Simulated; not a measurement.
# 1T-VO2 monolayer in a perpendicular field

What dipole does a perpendicular field induce in the 1T-VO2 monolayer? A positive field points along +c.

Program: an electronic-structure code. Level of theory: plane-wave DFT, PBE-D3(BJ), built-in PAW. Results are calculated unless marked as measured.

### Step 1. Set-up

The cell holds 3 atoms: 2 O and 1 V. Its edges and angles: a = 2.965 Å, b = 2.965 Å, c = 35.582 Å, α = 90.0°, β = 90.0°, γ = 120.0°. Vacuum lies along c.

### Step 2. Relaxation

The starting cell is a guess, so the in-plane lattice and the atoms are relaxed first, with the slab cut off from its images along the normal.

Contents of input.yaml:

```yaml
crystal:
  lattice:
    - [2.964731, 0.0, 0.0]
    - [-1.4823655, 2.5675323614, 0.0]
    - [0.0, 0.0, 35.5815541778]
  atoms:
    - { symbol: O, position: [0.6666666667, 0.3333333333, 0.4679390877] }
    - { symbol: V, position: [0.0, 0.0, 0.5], spin: 1.0 }
    - { symbol: O, position: [0.3333333333, 0.6666666667, 0.5320609123] }
  periodic: [true, true, false]
magnetization:
  spin_polarized: true
kpoints:
  mp_grid: { grid: [12, 12, 1] }
hamiltonian:
  xc: pbe
  dispersion: d3bj
scf:
  occupations: { method: fermi_dirac, width: 0.05 }
  convergence: { dr2_threshold: 1.0e-09 }
relax:
  f_tol: 0.004
  max_steps: 90
  cell: {}
output:
  write_potential: true
  write_density: true
  volumetric_format: npy
```

Command:

```console
dft run input.yaml --threads 2 --pin off --max-ram 3072MiB --backend cpu --events-out ev --progress --plain --runs-dir out
```

Numbers of over 12 decimals in the logs are rounded to 6 here.

The log of the run:

```text
Warning: relax.cell: scf.convergence.dr2_threshold = 1e-9 eV is looser than the 1.98890755787e-10 eV advised for a relaxation that steers and ends on the stress (1e-10 eV for each atom of the cell: 3, times the square of relax.cell.stress_2d_tol = 0.05 N/m over 12.3 Å (the atoms' height at the walk's start and 5 Å past either face), 4.071e-2 GPa, over a crystal's default 0.05). What an SCF threshold leaves in a stress goes as its square root, and in the free energy as the threshold itself, and one threshold admits the most on a small cell: [figures from the program's tests cut] Set scf.convergence.dr2_threshold to 1.98890755787e-10 eV or tighter. [rest of the remark cut]
Engine: dft, aarch64-unknown-linux-gnu
Pseudopotentials: kind: paw
Pseudopotential: O, paw, valence charge 6, recommended cutoff 420 eV (normal), O.paw
Pseudopotential: V, paw, valence charge 13, recommended cutoff 420 eV (normal), V.paw
Functional definition: PBE
  parameter kappa = 0.804
  parameter beta = 0.066725
  exchange = pbe_x(kappa = kappa, mu = beta*pi^2/3)
  correlation = pbe_c(beta = beta)
Crystal: 3 atoms, lattice volume = 270.848 Å³
Basis set: ecut = 420 eV, 5183 PW (Γ), exchange–correlation on 40×40×480 points (8 copies of the dense FFT grid, shifted against one another)
Bands: 17, of which v1, the nominal top of the filled ones, is band 13 counted from 1 (12 counted from 0)
Symmetry: 12 space group operations
Space group: P-3m1 (ITA 164), of the structure as read, at distance tolerance 6.5e-5 Å
Magnetic group: BNS 164.85 (UNI 1315), of the structure as read, at distance tolerance 6.5e-5 Å
k-points: 19 of 144
Non-local potential: O, projectors of the file, l = 0: 2, l = 1: 2, l = 2: 1
Non-local potential: V, projectors of the file, l = 0: 3, l = 1: 2, l = 2: 3, l = 3: 1
PAW form: soft (Blöchl's): semilocal exchange-correlation on the pseudo side does not see the compensation charge
PAW one-centre angular grid: O, 110 points (default); XC on 64 Gauss nodes
PAW one-centre angular grid: V, 590 points (default); XC on 64 Gauss nodes
Initial density: superposition of atomic densities (neutral atoms: chi_scale 0, normalization atom)
Starting moments: Σ|m| = 1 μB on 1 of 3 sites
Initial wavefunctions: pseudopotential atomic-orbital guess
Functional: x = pbe(κ = 0.804, μ = 0.219515), c = pbe(β = 0.066725)
SCF iter   1: F=—  HF=-4052.220011 eV  |F-HF|=—  |Δ(HF+E_count)|=         —  Δρ=3.61e-2 (↑3.61e-2 ↓3.40e-2)  dr2=1.53e1  dr2_m=3.01e-2  M=0.958 μB ∫|m|=0.970 μB  β_m=0.30  ethr=3.10e-3  ⟨swp⟩=12.2  Hψ=5275  notcnv=0
Mixer restart at iter 1: flushing history
preconditioner: auto → LDOS  [metal: Δε(μ)=0.073 eV  Ē_g=10.524 eV  σ=0.050 eV  W_gap=0.34  n_scr=20 (ndim 8)  ℏωp=9.3 eV  f_vac=0.835  D(μ)=1.51/eV (n_scr^D=10)]
spin=Collinear: LDOS preconditioning applied to the charge; magnetization (m = ρ↑ − ρ↓) channel mixes plain (no charge-response kernel on spin).
SCF iter   2: F=—  HF=-4049.708286 eV  |F-HF|=—  |Δ(HF+E_count)|=    2.51e0  Δρ=1.90e-2 (↑1.82e-2 ↓1.90e-2)  dr2=4.64e0  dr2_m=1.52e-2  M=0.987 μB ∫|m|=1.012 μB  β_m=0.47  ethr=3.10e-3  ⟨swp⟩=3.9  Hψ=1977  notcnv=0
SCF iter   3: F=—  HF=-4048.673100 eV  |F-HF|=—  |Δ(HF+E_count)|=    1.04e0  Δρ=4.52e-3 (↑4.52e-3 ↓3.97e-3)  dr2=4.26e-2  dr2_m=1.12e-2  M=0.999 μB ∫|m|=1.078 μB  β_m=0.58  ethr=3.10e-3  ⟨swp⟩=3.8  Hψ=1780  notcnv=0
SCF iter   4: F=—  HF=-4048.703277 eV  |F-HF|=—  |Δ(HF+E_count)|=         —  Δρ=2.26e-3 (↑9.84e-4 ↓2.26e-3)  dr2=1.66e-2  dr2_m=3.28e-3  M=1.000 μB ∫|m|=1.120 μB  β_m=0.58  ethr=1.70e-4  ⟨swp⟩=3.5  Hψ=1983  notcnv=0
SCF iter   5: F=—  HF=-4048.703137 eV  |F-HF|=—  |Δ(HF+E_count)|=   1.40e-4  Δρ=8.56e-4 (↑5.29e-4 ↓8.56e-4)  dr2=6.93e-4  dr2_m=1.02e-3  M=1.000 μB ∫|m|=1.138 μB  β_m=0.79  ethr=6.64e-5  ⟨swp⟩=2.6  Hψ=1007  notcnv=0
SCF iter   6: F=—  HF=-4048.703953 eV  |F-HF|=—  |Δ(HF+E_count)|=   8.16e-4  Δρ=3.07e-4 (↑3.07e-4 ↓1.82e-4)  dr2=4.29e-4  dr2_m=5.21e-5  M=1.000 μB ∫|m|=1.158 μB  β_m=0.78  ethr=2.77e-6  ⟨swp⟩=3.2  Hψ=1440  notcnv=0
SCF iter   7: F=—  HF=-4048.703872 eV  |F-HF|=—  |Δ(HF+E_count)|=   8.10e-5  Δρ=5.47e-5 (↑5.47e-5 ↓3.32e-5)  dr2=1.04e-5  dr2_m=3.26e-6  M=1.000 μB ∫|m|=1.161 μB  β_m=0.79  ethr=1.72e-6  ⟨swp⟩=3.1  Hψ=1275  notcnv=0
SCF iter   8: F=—  HF=-4048.703854 eV  |F-HF|=—  |Δ(HF+E_count)|=   1.86e-5  Δρ=1.96e-5 (↑1.93e-5 ↓1.96e-5)  dr2=5.90e-7  dr2_m=7.03e-7  M=1.000 μB ∫|m|=1.162 μB  β_m=0.81  ethr=4.17e-8  ⟨swp⟩=3.8  Hψ=1410  notcnv=0
SCF iter   9: F=—  HF=-4048.703855 eV  |F-HF|=—  |Δ(HF+E_count)|=   9.66e-7  Δρ=5.68e-6 (↑5.68e-6 ↓5.18e-6)  dr2=1.88e-7  dr2_m=1.73e-8  M=1.000 μB ∫|m|=1.163 μB  β_m=0.77  ethr=2.36e-9  ⟨swp⟩=3.0  Hψ=1409  notcnv=0
SCF iter  10: F=—  HF=-4048.703855 eV  |F-HF|=—  |Δ(HF+E_count)|=   1.21e-7  Δρ=1.59e-6 (↑1.59e-6 ↓7.91e-7)  dr2=2.76e-9  dr2_m=2.24e-9  M=1.000 μB ∫|m|=1.163 μB  β_m=0.89  ethr=7.53e-10  ⟨swp⟩=3.7  Hψ=1503  notcnv=0
SCF iter  11: F=—  HF=-4048.703855 eV  |F-HF|=—  |Δ(HF+E_count)|=   5.80e-8  Δρ=3.44e-7 (↑3.44e-7 ↓2.79e-7)  dr2=1.64e-10  dr2_m=1.66e-10  M=1.000 μB ∫|m|=1.163 μB  β_m=0.93  ethr=1.10e-11  ⟨swp⟩=3.5  Hψ=1499  notcnv=0
SCF iter  12: F=-4048.703855 eV  HF=-4048.703855 eV  |F-HF|=3.87e-11  |Δ(HF+E_count)|=  9.45e-10  Δρ=9.72e-8 (↑9.72e-8 ↓4.90e-8)  dr2=3.27e-11  dr2_m=5.10e-12  M=1.000 μB ∫|m|=1.163 μB  ethr=1.00e-12  ⟨swp⟩=7.5  Hψ=4530  notcnv=0
SCF 1 converged in 12 iterations: F = -4048.703855 eV  dr2 = 3.27e-11
  greatest PAW one-centre occupation: 1.000 electrons in one spin orbital (limit 2), on the V atom at site 1 (counted from 0), in its partial waves of l = 0
relax step   1: F+E_penalty+E_count = -4048.70385488 eV  Δ(F+E_penalty+E_count) = +0.000e0 eV  max|allowed force component| = 2.811e0 eV/Å  Δτ_max = 0.0000 Å  P = -12.252 N/m  Ω = 270.848 Å³  fix = [c, alpha, beta]  reactions: c -0.000 N/m  (12 SCF iters, accepted)
Crystal: 3 atoms, lattice volume = 266.138 Å³
Basis set: ecut = 420 eV, 5135 PW (Γ), exchange–correlation on 40×40×480 points (8 copies of the dense FFT grid, shifted against one another)
Initial density: handed on by an earlier stage of this run
Starting moments: Σ|m| = 1 μB on 1 of 3 sites; this step starts from the density that it was given
Initial wavefunctions: those handed on with the density
iter 1 solved again at ethr=1.14e-3 eV; its pass at ethr=3.10e-3 eV (dr2=2.85e-1 eV) is discarded
SCF iter   1: F=—  HF=-4049.350985 eV  |F-HF|=—  |Δ(HF+E_count)|=         —  Δρ=6.62e-3 (↑6.62e-3 ↓5.58e-3)  dr2=2.89e-1  dr2_m=3.34e-3  M=1.000 μB ∫|m|=1.115 μB  β_m=0.30  ethr=1.14e-3  ⟨swp⟩=2.0  Hψ=4900  notcnv=0
[...]
SCF iter   9: F=—  HF=-4049.336669 eV  |F-HF|=—  |Δ(HF+E_count)|=   6.82e-8  Δρ=8.48e-7 (↑8.48e-7 ↓1.89e-7)  dr2=1.40e-9  dr2_m=4.14e-10  M=1.000 μB ∫|m|=1.092 μB  β_m=0.98  ethr=4.58e-10  ⟨swp⟩=3.3  Hψ=1385  notcnv=0
SCF iter  10: F=-4049.336669 eV  HF=-4049.336669 eV  |F-HF|=9.33e-10  |Δ(HF+E_count)|=   1.25e-8  Δρ=1.56e-7 (↑1.56e-7 ↓8.58e-8)  dr2=6.47e-11  dr2_m=1.18e-11  M=1.000 μB ∫|m|=1.092 μB  ethr=4.00e-12  ⟨swp⟩=8.6  Hψ=5009  notcnv=0
SCF 3 converged in 10 iterations: F = -4049.336669 eV  dr2 = 6.47e-11
relax step   3: F+E_penalty+E_count = -4049.33666883 eV  Δ(F+E_penalty+E_count) = -7.333e-2 eV  max|allowed force component| = 3.396e-1 eV/Å  Δτ_max = 0.0291 Å  P = +0.958 N/m  Ω = 254.886 Å³  energy of the carried Pulay correction = +9.553e-3 eV  fix = [c, alpha, beta]  reactions: c +0.000 N/m  (10 SCF iters, accepted)
[...]
relax step   4: F+E_penalty+E_count = -4049.34248218 eV  Δ(F+E_penalty+E_count) = -5.813e-3 eV  max|allowed force component| = 1.690e-2 eV/Å  Δτ_max = 0.0163 Å  P = -0.235 N/m  Ω = 255.106 Å³  energy of the carried Pulay correction = +9.417e-3 eV  fix = [c, alpha, beta]  reactions: c -0.000 N/m  (9 SCF iters, accepted)
[...]
relax step   5: F+E_penalty+E_count = -4049.34317771 eV  Δ(F+E_penalty+E_count) = -6.955e-4 eV  max|allowed force component| = 1.071e-3 eV/Å  Δτ_max = 0.0031 Å  P = -0.045 N/m  Ω = 254.358 Å³  energy of the carried Pulay correction = +9.879e-3 eV  fix = [c, alpha, beta]  reactions: c -0.000 N/m  (8 SCF iters, accepted)
[...]
relax step   6: F+E_penalty+E_count = -4049.33644784 eV  Δ(F+E_penalty+E_count) = +6.730e-3 eV  max|allowed force component| = 1.212e-3 eV/Å  Δτ_max = 0.0000 Å  P = -0.248 N/m  Ω = 254.358 Å³  fix = [c, alpha, beta]  reactions: c -0.000 N/m  stress off target by 2.48e-1 N/m on what of the cell is left free  SCF on the basis re-selected at this cell (its energy is not comparable with the rows above)  (6 SCF iters)
[...]
relax step   7: F+E_penalty+E_count = -4049.33705058 eV  Δ(F+E_penalty+E_count) = -6.027e-4 eV  max|allowed force component| = 6.991e-4 eV/Å  Δτ_max = 0.0021 Å  P = +0.003 N/m  Ω = 253.634 Å³  energy of the carried Pulay correction = +4.508e-4 eV  fix = [c, alpha, beta]  reactions: c +0.000 N/m  (7 SCF iters, accepted)
iter 1 solved again at ethr=5.52e-8 eV; its pass at ethr=3.10e-3 eV (dr2=1.38e-5 eV) is discarded
SCF iter   1: F=—  HF=-4049.336597 eV  |F-HF|=—  |Δ(HF+E_count)|=         —  Δρ=4.58e-6 (↑4.56e-6 ↓4.58e-6)  dr2=3.42e-8  dr2_m=1.10e-10  M=1.000 μB ∫|m|=1.087 μB  β_m=0.65  ethr=5.52e-8  ⟨swp⟩=6.8  Hψ=8393  notcnv=0
preconditioner: auto → LDOS  [metal: Δε(μ)=0.016 eV  Ē_g=9.823 eV  σ=0.050 eV  W_gap=0.08  n_scr=18 (ndim 8)  ℏωp=9.6 eV  f_vac=0.855  D(μ)=1.65/eV (n_scr^D=12)]
spin=Collinear: LDOS preconditioning applied to the charge; magnetization (m = ρ↑ − ρ↓) channel mixes plain (no charge-response kernel on spin).
SCF iter   2: F=—  HF=-4049.336629 eV  |F-HF|=—  |Δ(HF+E_count)|=   3.19e-5  Δρ=1.63e-6 (↑1.63e-6 ↓1.61e-6)  dr2=8.52e-9  dr2_m=2.72e-11  M=1.000 μB ∫|m|=1.087 μB  β_m=0.55  ethr=1.37e-10  ⟨swp⟩=3.9  Hψ=1634  notcnv=0
SCF iter   3: F=—  HF=-4049.336629 eV  |F-HF|=—  |Δ(HF+E_count)|=   1.19e-9  Δρ=5.48e-7 (↑5.38e-7 ↓5.48e-7)  dr2=9.17e-10  dr2_m=6.19e-12  M=1.000 μB ∫|m|=1.087 μB  β_m=0.64  ethr=3.41e-11  ⟨swp⟩=2.8  Hψ=1105  notcnv=0
SCF iter   4: F=-4049.336629 eV  HF=-4049.336629 eV  |F-HF|=6.15e-9  |Δ(HF+E_count)|=   2.00e-8  Δρ=1.04e-7 (↑9.76e-8 ↓1.04e-7)  dr2=4.90e-11  dr2_m=2.57e-12  M=1.000 μB ∫|m|=1.087 μB  ethr=3.67e-12  ⟨swp⟩=11.9  Hψ=5407  notcnv=0
SCF 8 converged in 4 iterations: F = -4049.336629 eV  dr2 = 4.90e-11
relax step   8: F+E_penalty+E_count = -4049.33662921 eV  Δ(F+E_penalty+E_count) = +4.214e-4 eV  max|allowed force component| = 6.809e-4 eV/Å  Δτ_max = 0.0000 Å  P = -0.006 N/m  Ω = 253.634 Å³  fix = [c, alpha, beta]  reactions: c -0.000 N/m  stress off target by 5.51e-3 N/m on what of the cell is left free  SCF on the basis re-selected at this cell (its energy is not comparable with the rows above)  (4 SCF iters)
basis re-selected at this cell: Δ(F+E_penalty+E_count) = +4.214e-4 eV, ΔP = -0.008 N/m vs the last step (what re-selecting the basis moved, of the pressure what is left beyond the Pulay correction that the steps carried, after the strain that the cell walked since its last selection, with what the two solves' SCF thresholds leave and, on support functions, any second-order correction that the steps lacked; it is no m [...]
WARN: The output density's exchange-correlation potential varies sharply where the density is thin. Do not read a vacuum level from v_tot or v_xc, or from such a field of the output density. On a cell that repeats whose density bears no net charge and no dipole along the vacuum's axis use v_es (v_loc + v_h of the components); under efield.dipole_correction with no amplitude use v_es + v_field, which holds any externa [...]
SCF converged after 4 iterations
Magnetization: 1.0000 μB (13.0000 up, 12.0000 down)
Absolute magnetization: 1.0885 μB (∫|ρ↑−ρ↓|, with the PAW one-centre terms)
Spin contamination: 0.0116 ħ² per cell (⟨S²⟩ above its minimum at these occupations)
Per-site moments (μB) at R_I (Å): [(-0.010126, 0.798712), (0.780069, 0.798712), (-0.010126, 0.798712)]
Free energy (F): -4049.336629 eV
Harris-Foulkes:  -4049.336629 eV  (|F-HF|=6.15e-9)
Internal energy: -4049.322956 eV  (E = F + TS)
E sigma→0 (E₀):  -4049.329793 eV
Entropy (-TS):   -0.013673 eV (-4.558 meV/atom)
Fermi energy:    -6.524631 eV
--- Per-component energies (eV) ---
  E_band       = -660.623769
  E_kinetic    = 684.748508
  E_local      = -64714.971975  (includes V_loc(G=0)·N_el)
  E_nonlocal   = 46.153127
  E_hartree    = 31970.316420
  E_xc         = -277.764556
  E_vxc        = -353.310648  (∫ρ·V_xc dr)
  E_paw        = -1425.637584  (= ΣΔE_a)
  E_vpaw       = -263.880980  (= ΣTr[D̂ρ^β])
  E_aug_tail   = 0.005185  (compensation charges beyond the density's cutoff)
  E_ewald      = 29668.230630
  E_disp       = -0.402712  (pairwise vdW)
  E_smearing   = -0.013673  (= −TS)
  E_closure    = -0.000000  (closes the sum)
  Σ components = -4049.336629   (vs F -4049.336629, Δ=0.00e0)
--- Forces (eV/Å), atoms counted from 1 ---
  atom   1  O     -0.00000000    -0.00000000     0.00068093
  atom   2  V      0.00000000     0.00000000     0.00000000
  atom   3  O     -0.00000000     0.00000000    -0.00068093
  max |Σ_I F_I| component: 2.78e-17 eV/Å
--- 2D stress c σ (N/m, compression-positive) ---
       -0.005513       0.000000      -0.000000
       -0.000000      -0.005513      -0.000000
       -0.000000      -0.000000      -0.000000
  P = ½ c Tr σ = -0.0055 N/m
--- Band table (eV; the first three rows and the last of 38) ---
  k-point 0 ↑: bands = [... 9 lower, -9.3822, -8.7719, -8.7719, -7.2193, -7.2193, -5.4368, -2.7159, -2.7159]
  k-point 1 ↑: bands = [... 9 lower, -9.3088, -9.1576, -9.0225, -7.0490, -6.9759, -5.4438, -2.9300, -2.7535]
  k-point 2 ↑: bands = [... 9 lower, -10.2348, -9.4735, -8.8877, -6.8443, -6.5564, -5.4813, -3.3459, -2.8315]
  k-point 18 ↓: bands = [... 9 lower, -10.3427, -10.3427, -10.0048, -5.5346, -4.9347, -4.9347, -2.6378, -2.6378]
  the weakly bound empty levels are not read free of the cell's end (no_gap_told)
--- Relaxed structure (6 steps of the walk, 6 accepted, 2 SCFs on fresh bases) ---
  F+E_penalty+E_count = -4049.33662921 eV   max|allowed force component| = 6.809e-4 eV/Å   (the final SCF, on the basis selected at the relaxed cell)
  cell:  # Å, volume = 253.6344 Å³
    - [2.868972, 0, 0]
    - [-1.434486, 2.484602, 0]
    - [0, 0, 35.5815541778]
  atoms:
    - { symbol: O, position: [0.666667, 0.333333, 0.471819] }
    - { symbol: V, position: [0, 0, 0.5] }
    - { symbol: O, position: [0.333333, 0.666667, 0.528181] }
```

Wall time 44 s (2 threads of Arm Neoverse V2, shared host); peak memory 0.58 GiB.

Relaxation path:

```tsv
step	energy less that of the first step (eV)	largest force component (eV/Å)	volume (Å³)
1	0.0000	2.8112	270.85
2	-0.5595	0.7537	266.14
3	-0.6328	0.3396	254.89
4	-0.6386	0.0169	255.11
5	-0.6393	0.0011	254.36
6*	-0.6326	0.0012	254.36
7	-0.6332	0.0007	253.63
8*	-0.6328	0.0007	253.63
```

Relaxation steps marked * repeat the geometry before them on a plane-wave basis chosen anew for their cell, so energy and pressure can jump there.

Forces are held to the 12 operations that the run works with; a distortion that breaks them can't arise in this run.

```tsv
cell as run	before	after	change
a (Å)	2.965	2.869	-3.2 %
b (Å)	2.965	2.869	-3.2 %
```

The atoms that moved most (Å, along periodic axes as changes of fractional coordinates times the final cell, across vacuum about the mean position):

```tsv
atom	dx	dy	dz	length
O3	0.000	0.000	-0.138	0.138
O1	0.000	0.000	0.138	0.138
```

The relaxed structure:

```xyz
3
Lattice="2.8690 0.0000 0.0000 -1.4345 2.4846 0.0000 0.0000 0.0000 35.5816" Properties=species:S:1:pos:R:3
O     1.4345    0.8282   16.7880
V     0.0000    0.0000   17.7908
O     0.0000    1.6564   18.7935
```

Numbers from this step:

* energy at zero smearing: -4049.3298 eV
* total moment: 1.0000 μB
* site moments: -0.01013, 0.7801, -0.01013 μB

Site moment by atom:

```tsv
atom	site moment (μB)
O1	-0.010
V2	0.780
O3	-0.010
```

The lattice constant a goes from 2.965 to 2.869 Å.

[end of part 1 of 2]

[Logs are printed without paths, hosts, clocks, repeated set-up lines and the standing remarks that a program may print on its own settings, such as how far it seeks lower states.]

[Hosts, paths, dates, database ids (printed as entryN), source tags and the programs' standing remarks are cut or masked in the printed files.]

[Maps of the electrostatic potential energy from the program leave out the sawtooth potential of an applied field or a dipole correction, so their vacuum need not be flat; planar profiles and work functions include it.]
